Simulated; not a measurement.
Records of electronic-structure calculations.

```
! title: Ti2CF2 monolayer: from the cell to its phonons
! method: DFT PBE, scalar-relativistic, plane waves, PAW; PAW set soft_1
! program: unnamed code
! settings of one run: cutoff 420 eV, 20×20×1 k-mesh, 4×4×1 q-mesh, Methfessel-Paxton occupations, smearing width 0.2 eV, PAW set soft 1
! cost: 5 runs, 35 min in all on 4 threads of Arm Neoverse V2, shared host (the runs of this entry)
! notes: This run has no spin polarisation, although Ti can carry a moment. Values taken over the cell’s volume include its vacuum. The program’s warnings: eigensolver not converged, symmetry narrowed by fft grid and vibrations at or below zero. With no gap, or one that is small against the smearing, the frequencies hang on the k mesh and the smearing, most of all near Kohn anomalies. In a sheet or slab the interpolated bending branch near Γ is rough, since the rotational sum rule isn’t imposed. A phonon run warned that its eigensolver left some bands unconverged in a pass. The starting cell was built on a prototype and not taken from a measurement. [rest of the remark cut]
! space group after relaxation (within 0.01 Å): P-3m1
! area per atom: 1.62 Å²
! electronic character: no gap on this mesh
! highest optical mode at the zone centre (no LO-TO term): 676 cm⁻¹
! lowest optical zone-centre mode: 193 cm⁻¹
! lowest mode on the q mesh (acoustic modes at Γ apart): 113 cm⁻¹
! highest frequency on the path or at a solved wavevector: 678 cm⁻¹
! zero-point energy per atom: 64.4 meV
! heat capacity at 300 K: 19.6 J/(mol atoms K)
! vibrational entropy at 300 K: 18.4 J/(mol atoms K)
! imaginary modes on the 4×4×1 q mesh: none
CELL_PARAMETERS angstrom
3.05495 0.00000 0.00000
-1.52747 2.64566 0.00000
0.00000 0.00000 33.20000
ATOMIC_POSITIONS crystal
C 0.00000 0.00000 0.30120
Ti 0.33333 0.66667 0.33543
Ti 0.66667 0.33333 0.26698
F 0.66667 0.33333 0.37317
F 0.33333 0.66667 0.22924
```

[Logs are printed without paths, hosts, clocks, repeated set-up lines and the standing remarks that a program may print on its own settings, such as how far it seeks lower states.]

[Hosts, paths, dates, database ids (printed as entryN), source tags and the programs' standing remarks are cut or masked in the printed files.]
